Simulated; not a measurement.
# A homologous series of junctions, from (SiH2)2 chain with amine ends, between Au (111) faces with adatoms

Aim: the decay constant of the conductance with molecular length.

Method: DFT PBE, plane waves, PAW; relaxation of a junction, electrodes held but for their tips, in the first sound run; inputs show where later runs differ.

**1. The structure**

The cell holds 86 atoms: 74 Au, 2 N, 2 Si and 8 H. Its edges and angles: a = 8.825 Å, b = 8.825 Å, c = 29.829 Å, α = 90.0°, β = 90.0°, γ = 60.0°. Electrodes: Au (111) 3x3 face with an adatom; the apex atoms were set 8.549 Å apart; the free molecule is N[SiH2][SiH2]N. Regions: lower lead, 37 atoms (37 Au); bridge, 12 atoms (2 N, 2 Si and 8 H); upper lead, 37 atoms (37 Au). The structure is stacked along c, and the current runs across the ab planes.

**2. Relaxation of the scattering region, 86 atoms, molecule oligosilane 2, amine ends, units 2**

The bridge and the electrodes' tips relax, while 72 atoms stay at the lead's spacing, so that the ends still repeat as a lead.

File input.yaml:

```yaml
crystal:
  lattice:
    - [8.8246926292, 0.0, 0.0]
    - [4.4123463146, 7.6424079975, 0.0]
    - [0.0, 0.0, 29.8286089984]
  atoms:
    - { symbol: Au, position: [0.722222222, 0.722222222, 0.0] }
    - { symbol: Au, position: [0.722222222, 0.055555556, 0.0] }
    - { symbol: Au, position: [0.722222222, 0.388888889, 0.0] }
    - { symbol: Au, position: [0.055555556, 0.722222222, 0.0] }
    - { symbol: Au, position: [0.055555556, 0.055555556, 0.0] }
    - { symbol: Au, position: [0.055555556, 0.388888889, 0.0] }
    - { symbol: Au, position: [0.388888889, 0.722222222, 0.0] }
    - { symbol: Au, position: [0.388888889, 0.055555556, 0.0] }
    - { symbol: Au, position: [0.388888889, 0.388888889, 0.0] }
    - { symbol: Au, position: [0.833333333, 0.833333333, 0.080519246] }
    - { symbol: Au, position: [0.833333333, 0.166666667, 0.080519246] }
    - { symbol: Au, position: [0.833333333, 0.5, 0.080519246] }
    - { symbol: Au, position: [0.166666667, 0.833333333, 0.080519246] }
    - { symbol: Au, position: [0.166666667, 0.166666667, 0.080519246] }
    - { symbol: Au, position: [0.166666667, 0.5, 0.080519246] }
    - { symbol: Au, position: [0.5, 0.833333333, 0.080519246] }
    - { symbol: Au, position: [0.5, 0.166666667, 0.080519246] }
    - { symbol: Au, position: [0.5, 0.5, 0.080519246] }
    - { symbol: Au, position: [0.944444444, 0.944444444, 0.161038493] }
    - { symbol: Au, position: [0.944444444, 0.277777778, 0.161038493] }
    - { symbol: Au, position: [0.944444444, 0.611111111, 0.161038493] }
    - { symbol: Au, position: [0.277777778, 0.944444444, 0.161038493] }
    - { symbol: Au, position: [0.277777778, 0.277777778, 0.161038493] }
    - { symbol: Au, position: [0.277777778, 0.611111111, 0.161038493] }
    - { symbol: Au, position: [0.611111111, 0.944444444, 0.161038493] }
    - { symbol: Au, position: [0.611111111, 0.277777778, 0.161038493] }
    - { symbol: Au, position: [0.611111111, 0.611111111, 0.161038493] }
    - { symbol: Au, position: [0.055555556, 0.055555556, 0.241557739] }
    - { symbol: Au, position: [0.055555556, 0.388888889, 0.241557739] }
    - { symbol: Au, position: [0.055555556, 0.722222222, 0.241557739] }
    - { symbol: Au, position: [0.388888889, 0.055555556, 0.241557739] }
    - { symbol: Au, position: [0.388888889, 0.388888889, 0.241557739] }
    - { symbol: Au, position: [0.388888889, 0.722222222, 0.241557739] }
    - { symbol: Au, position: [0.722222222, 0.055555556, 0.241557739] }
    - { symbol: Au, position: [0.722222222, 0.388888889, 0.241557739] }
    - { symbol: Au, position: [0.722222222, 0.722222222, 0.241557739] }
    - { symbol: Au, position: [0.5, 0.5, 0.316440639] }
    - { symbol: "N", position: [0.395088491, 0.499998986, 0.383896845] }
    - { symbol: Si, position: [0.539194873, 0.499999023, 0.421759875] }
    - { symbol: Si, position: [0.460806367, 0.499997305, 0.49772083] }
    - { symbol: "N", position: [0.604912488, 0.499998376, 0.535583863] }
    - { symbol: H, position: [0.38113196, 0.393251281, 0.388158091] }
    - { symbol: H, position: [0.274384122, 0.606746109, 0.388158227] }
    - { symbol: H, position: [0.710242078, 0.341296837, 0.413058626] }
    - { symbol: H, position: [0.551536685, 0.658703349, 0.413058946] }
    - { symbol: H, position: [0.448464479, 0.341293335, 0.506421906] }
    - { symbol: H, position: [0.289758806, 0.658699717, 0.506422083] }
    - { symbol: H, position: [0.725616758, 0.393251018, 0.531322661] }
    - { symbol: H, position: [0.618869345, 0.606745543, 0.531322347] }
    - { symbol: Au, position: [0.5, 0.5, 0.603040115] }
    - { symbol: Au, position: [0.277777778, 0.277777778, 0.677923014] }
    - { symbol: Au, position: [0.277777778, 0.611111111, 0.677923014] }
    - { symbol: Au, position: [0.277777778, 0.944444444, 0.677923014] }
    - { symbol: Au, position: [0.611111111, 0.277777778, 0.677923014] }
    - { symbol: Au, position: [0.611111111, 0.611111111, 0.677923014] }
    - { symbol: Au, position: [0.611111111, 0.944444444, 0.677923014] }
    - { symbol: Au, position: [0.944444444, 0.277777778, 0.677923014] }
    - { symbol: Au, position: [0.944444444, 0.611111111, 0.677923014] }
    - { symbol: Au, position: [0.944444444, 0.944444444, 0.677923014] }
    - { symbol: Au, position: [0.388888889, 0.388888889, 0.758442261] }
    - { symbol: Au, position: [0.388888889, 0.722222222, 0.758442261] }
    - { symbol: Au, position: [0.388888889, 0.055555556, 0.758442261] }
    - { symbol: Au, position: [0.722222222, 0.388888889, 0.758442261] }
    - { symbol: Au, position: [0.722222222, 0.722222222, 0.758442261] }
    - { symbol: Au, position: [0.722222222, 0.055555556, 0.758442261] }
    - { symbol: Au, position: [0.055555556, 0.388888889, 0.758442261] }
    - { symbol: Au, position: [0.055555556, 0.722222222, 0.758442261] }
    - { symbol: Au, position: [0.055555556, 0.055555556, 0.758442261] }
    - { symbol: Au, position: [0.5, 0.5, 0.838961507] }
    - { symbol: Au, position: [0.5, 0.833333333, 0.838961507] }
    - { symbol: Au, position: [0.5, 0.166666667, 0.838961507] }
    - { symbol: Au, position: [0.833333333, 0.5, 0.838961507] }
    - { symbol: Au, position: [0.833333333, 0.833333333, 0.838961507] }
    - { symbol: Au, position: [0.833333333, 0.166666667, 0.838961507] }
    - { symbol: Au, position: [0.166666667, 0.5, 0.838961507] }
    - { symbol: Au, position: [0.166666667, 0.833333333, 0.838961507] }
    - { symbol: Au, position: [0.166666667, 0.166666667, 0.838961507] }
    - { symbol: Au, position: [0.611111111, 0.611111111, 0.919480754] }
    - { symbol: Au, position: [0.611111111, 0.944444444, 0.919480754] }
    - { symbol: Au, position: [0.611111111, 0.277777778, 0.919480754] }
    - { symbol: Au, position: [0.944444444, 0.611111111, 0.919480754] }
    - { symbol: Au, position: [0.944444444, 0.944444444, 0.919480754] }
    - { symbol: Au, position: [0.944444444, 0.277777778, 0.919480754] }
    - { symbol: Au, position: [0.277777778, 0.611111111, 0.919480754] }
    - { symbol: Au, position: [0.277777778, 0.944444444, 0.919480754] }
    - { symbol: Au, position: [0.277777778, 0.277777778, 0.919480754] }
kpoints:
  mp_grid: { grid: [2, 2, 1] }
scf:
  occupations: { method: fermi_dirac, width: 0.1 }
hamiltonian:
  xc: pbe
relax:
  constraints:
    - { sites: [0, 1, 2, 3, 4, 5, 6, 7, 8, 9, 10, 11, 12, 13, 14, 15, 16, 17, 18, 19, 20, 21, 22, 23, 24, 25, 26, 27, 28, 29, 30, 31, 32, 33, 34, 35, 50, 51, 52, 53, 54, 55, 56, 57, 58, 59, 60, 61, 62, 63, 64, 65, 66, 67, 68, 69, 70, 71, 72, 73, 74, 75, 76, 77, 78, 79, 80, 81, 82, 83, 84, 85] }
  f_tol: 0.05
  max_steps: 35
```

The run is started by

```bash
dft run input.yaml --threads 16 --pin off --max-ram 61440MiB --backend cuda --events-out ev --progress --plain --runs-dir out
```

Numbers of over 12 decimals in the logs are rounded to 6 here.

The program printed:

```text
Warning: the atoms were moved onto the symmetric positions of the space group found under crystal.symmetry.tolerance 1.0e-5 (fractional; no operation is sought that the atoms, as they stand in a round, miss by more than twice it, and no atom is moved by as much as it), and the run uses the moved positions. Before a round's move an operation carried an atom to 2.51e-5 Å from where it should land, the largest such dist [...]
[...]
SCF 1 converged in 7 iterations: F = -975210.002962 eV  dr2 = 1.75e-5
[...]
relax step   1: F+E_penalty+E_count = -975210.00296210 eV  Δ(F+E_penalty+E_count) = +0.000e0 eV  max|allowed force component| = 1.805e0 eV/Å  Δτ_max = 0.0000 Å  (7 SCF iters, dr2 threshold 6.25e-5 eV, accepted)
[...]
SCF 2 converged in 5 iterations: F = -975210.265960 eV  dr2 = 1.88e-5
relax step   2: F+E_penalty+E_count = -975210.26595968 eV  Δ(F+E_penalty+E_count) = -2.630e-1 eV  max|allowed force component| = 9.316e-1 eV/Å  Δτ_max = 0.1784 Å  (5 SCF iters, dr2 threshold 1.00e-4 eV, accepted)
[...]
SCF 3 converged in 5 iterations: F = -975210.361721 eV  dr2 = 5.86e-6
relax step   3: F+E_penalty+E_count = -975210.36172125 eV  Δ(F+E_penalty+E_count) = -9.576e-2 eV  max|allowed force component| = 2.619e-1 eV/Å  Δτ_max = 0.0670 Å  (5 SCF iters, dr2 threshold 5.42e-5 eV, accepted)
[...]
relax step   4: F+E_penalty+E_count = -975210.38005787 eV  Δ(F+E_penalty+E_count) = -1.834e-2 eV  max|allowed force component| = 6.079e-2 eV/Å  Δτ_max = 0.0668 Å  (5 SCF iters, dr2 threshold 5.42e-6 eV, accepted)
[...]
SCF 5 converged in 6 iterations: F = -975210.381986 eV  dr2 = 1.09e-8
relax step   5: F+E_penalty+E_count = -975210.38198579 eV  Δ(F+E_penalty+E_count) = -1.928e-3 eV  max|allowed force component| = 4.053e-2 eV/Å  Δτ_max = 0.0145 Å  (6 SCF iters, accepted)
SCF converged after 6 iterations
[...]
- { symbol: Au, position: [0.055556, 0.055556, 0.241558] }
    - { symbol: Au, position: [0.055556, 0.388889, 0.241558] }
    - { symbol: Au, position: [0.055556, 0.722222, 0.241558] }
    - { symbol: Au, position: [0.388889, 0.055556, 0.241558] }
    - { symbol: Au, position: [0.388889, 0.388889, 0.241558] }
    - { symbol: Au, position: [0.388889, 0.722222, 0.241558] }
    - { symbol: Au, position: [0.722222, 0.055556, 0.241558] }
    - { symbol: Au, position: [0.722222, 0.388889, 0.241558] }
    - { symbol: Au, position: [0.722222, 0.722222, 0.241558] }
    - { symbol: Au, position: [0.510927, 0.493935, 0.313489] }
    - { symbol: N, position: [0.399272, 0.502184, 0.381879] }
    - { symbol: Si, position: [0.547832, 0.500240, 0.422973] }
    - { symbol: Si, position: [0.452168, 0.499760, 0.496508] }
    - { symbol: N, position: [0.600728, 0.497816, 0.537601] }
    - { symbol: H, position: [0.381584, 0.396147, 0.382270] }
    - { symbol: H, position: [0.278090, 0.611989, 0.381569] }
    - { symbol: H, position: [0.720303, 0.339775, 0.414587] }
    - { symbol: H, position: [0.561291, 0.659962, 0.414723] }
    - { symbol: H, position: [0.438709, 0.340038, 0.504757] }
    - { symbol: H, position: [0.279697, 0.660225, 0.504894] }
    - { symbol: H, position: [0.721910, 0.388011, 0.537912] }
    - { symbol: H, position: [0.618416, 0.603853, 0.537211] }
    - { symbol: Au, position: [0.489073, 0.506065, 0.605991] }
    - { symbol: Au, position: [0.277778, 0.277778, 0.677923] }
    - { symbol: Au, position: [0.277777778, 0.611111, 0.677923] }
    - { symbol: Au, position: [0.277778, 0.944444, 0.677923] }
    - { symbol: Au, position: [0.611111111, 0.277778, 0.677923] }
    - { symbol: Au, position: [0.611111111, 0.611111, 0.677923] }
    - { symbol: Au, position: [0.611111111, 0.944444, 0.677923] }
    - { symbol: Au, position: [0.944444, 0.277778, 0.677923] }
    - { symbol: Au, position: [0.944444, 0.611111, 0.677923] }
    - { symbol: Au, position: [0.944444, 0.944444, 0.677923] }
    - { symbol: Au, position: [0.388889, 0.388889, 0.758442] }
    - { symbol: Au, position: [0.388889, 0.722222, 0.758442] }
    - { symbol: Au, position: [0.388889, 0.055556, 0.758442] }
    - { symbol: Au, position: [0.722222, 0.388889, 0.758442] }
    - { symbol: Au, position: [0.722222, 0.722222, 0.758442] }
    - { symbol: Au, position: [0.722222, 0.055556, 0.758442] }
    - { symbol: Au, position: [0.055556, 0.388889, 0.758442] }
    - { symbol: Au, position: [0.055556, 0.722222, 0.758442] }
    - { symbol: Au, position: [0.055556, 0.055556, 0.758442] }
    - { symbol: Au, position: [0.5, 0.5, 0.838962] }
    - { symbol: Au, position: [0.500000, 0.833333, 0.838962] }
    - { symbol: Au, position: [0.5, 0.166667, 0.838962] }
    - { symbol: Au, position: [0.833333, 0.5, 0.838962] }
    - { symbol: Au, position: [0.833333, 0.833333, 0.838962] }
    - { symbol: Au, position: [0.833333, 0.166667, 0.838962] }
    - { symbol: Au, position: [0.166667, 0.5, 0.838962] }
    - { symbol: Au, position: [0.166667, 0.833333, 0.838962] }
    - { symbol: Au, position: [0.166667, 0.166667, 0.838962] }
    - { symbol: Au, position: [0.611111111, 0.611111, 0.919481] }
    - { symbol: Au, position: [0.611111111, 0.944444, 0.919481] }
    - { symbol: Au, position: [0.611111111, 0.277778, 0.919481] }
    - { symbol: Au, position: [0.944444, 0.611111, 0.919481] }
    - { symbol: Au, position: [0.944444, 0.944444, 0.919481] }
    - { symbol: Au, position: [0.944444, 0.277778, 0.919481] }
    - { symbol: Au, position: [0.277777778, 0.611111, 0.919481] }
    - { symbol: Au, position: [0.277778, 0.944444, 0.919481] }
    - { symbol: Au, position: [0.277778, 0.277778, 0.919481] }
```

Elapsed: 9.9 s, on 1 × NVIDIA GB200 with 16 threads of Arm Neoverse V2, shared host; peak memory 1.9 GiB; 26 s of CPU time.

Step by step:

| step | energy less that of the first step (eV) | largest force component (eV/Å) |
| --- | --- | --- |
| 1 | 0.0000 | 1.8052 |
| 2 | -0.2630 | 0.9316 |
| 3 | -0.3588 | 0.2619 |
| 4 | -0.3771 | 0.0608 |
| 5 | -0.3790 | 0.0405 |

The atoms that moved most (Å):

| atom | dx | dy | dz | length |
| --- | --- | --- | --- | --- |
| H43 | 0.056 | 0.040 | -0.197 | 0.208 |
| H48 | -0.056 | -0.040 | 0.197 | 0.208 |
| H49 | -0.017 | -0.022 | 0.176 | 0.178 |
| H42 | 0.017 | 0.022 | -0.176 | 0.178 |
| Au37 | 0.070 | -0.046 | -0.088 | 0.121 |
| Au50 | -0.070 | 0.046 | 0.088 | 0.121 |
| H45 | 0.092 | 0.010 | 0.050 | 0.105 |
| H46 | -0.092 | -0.010 | -0.050 | 0.105 |

This step gave:

```
energy at zero smearing : -975209.7757 eV
```

The largest force component on a free atom ends at 0.041 eV/Å, under the limit of 0.05. The apex atoms end 8.73 Å apart, and their nearest bridge atoms lie at 2.25 Å (Au–N) and 2.25 Å (Au–N).

[end of part 1 of 5]

[Logs are printed without paths, hosts, clocks, repeated set-up lines and the standing remarks that a program may print on its own settings, such as how far it seeks lower states.]

[Hosts, paths, dates, database ids (printed as entryN), source tags and the programs' standing remarks are cut or masked in the printed files.]
